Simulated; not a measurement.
## Fe(100) / 4.25 Å vacuum / Fe(100): current against voltage

The cell holds 34 atoms: 34 Fe. Its edges and angles: a = 2.866 Å, b = 2.866 Å, c = 64.114 Å, α = 90.0°, β = 90.0°, γ = 90.0°. It derives from Fe. Regions: left lead, 17 atoms (17 Fe); right lead, 17 atoms (17 Fe). Vacuum lies along c.

- method: plane-wave DFT, PBE, PAW files, collinear spin; density and current solved under bias between two reservoirs (Landauer), atoms on ideal sites; PAW set soft_1 (and 1 further level or step)
- program: unnamed code
- settings of one run: cutoff 420 eV, 7×7×1 k-mesh, Fermi-Dirac occupations, smearing width 0.1 eV, left face Fe(100), right face Fe(100), gap 4.25 A, plane to plane, PAW set soft 1, starting moments on Fe, summing to 102 μB
- cost: 2 runs, 2.3 h in all on 4 threads of Arm Neoverse V1, shared host (the runs of this entry)
- notes: The run is spin-polarised, with a total moment of 80.49 μB a cell (absolute 84.48). The program’s warnings: xc potential rough in thin density. On every other k-point the current differs by up to 8.7 % (at 1.5 V), a sign, though no proof, that the mesh serves. One magnetic start was tried, and the two spins conduct in parallel without mixing.
- conductance at 0 V: 1.6e14 S/m²
- current density at 0.3 V: 4.48e13 A/m²
- current density at 0.6 V: 8.78e13 A/m²
- current density at 1 V: 1.42e14 A/m²
- current density at 1.5 V: 2.06e14 A/m²
- current density at 2 V: 2.70e14 A/m²
- voltage drop at 2 V: 1.82 V

The junction passes 2.7e14 A/m² at 2 V and has a conductance of 1.6e14 S/m² at 0 V. With 0.17 G0 per surface cell the junction lies between tunnelling and contact.

[Hosts, paths, dates, database ids (printed as entryN), source tags and the programs' standing remarks are cut or masked in the printed files.]
